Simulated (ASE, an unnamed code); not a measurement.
**What do other settings change for CsSnBr3/CsSnI3 superlattice along [110] (30 atoms)?**

The cell holds 30 atoms: 6 Cs, 6 Sn, 6 Br and 12 I. Cell: a = 6.206 Å, b = 8.776 Å, c = 25.380 Å, α = 90.0°, β = 90.0°, γ = 90.0°. It derives from CsSnBr3 and CsSnI3. Cubic perovskite-type lattice with in-plane constant 6.2057 Å; 1 period of CsSnBr3 and 2 of CsSnI3 along [110], 1 x 1 in-plane cells; the two parts stretched along z by 0.8919 and 1.0; Br and I allowed to swap sites within 5.0 Å of one interface; every coordinate displaced by a Gaussian of 0.05 Å. Regions: CsSnBr3, 10 atoms (2 Cs, 2 Sn, 4 Br and 2 I); CsSnI3, 20 atoms (4 Sn, 2 Br, 4 Cs and 10 I).

Geometry: as in the input.

Reference run: Kohn-Sham DFT, PBE, PAW (set soft_2, large core), plane waves (unnamed code), cutoff 420 eV, k-mesh 2×1×1, fixed occupations.

- r.m.s. force component: 0.1988 eV/Å
- pressure: 1.171 GPa
- gap (highest filled to lowest empty level): 0.3551 eV
- SCF cycles: 12
- time: 1.9 min on 4 threads of Arm Neoverse N1, shared host

Variants, in no order:
A. functional PBEsol
B. cutoff 500 eV
C. charge +1 (smearing 0.025 eV, spin polarised)

Q: Order the variants from the smallest to the largest r.m.s. change of the forces.

B, A, C.

| variant | Δ force, r.m.s. (meV/Å) | share of r.m.s. force (%) |
| --- | --- | --- |
| B. cutoff 500 eV | 0.181 | 0.0911 |
| A. functional PBEsol | 16.5 | 8.29 |
| C. charge +1 (smearing 0.025 eV, spin polarised) | 46.4 | 23.4 |

[Hosts, paths, dates, database ids (printed as entryN), source tags and the programs' standing remarks are cut or masked in the printed files.]
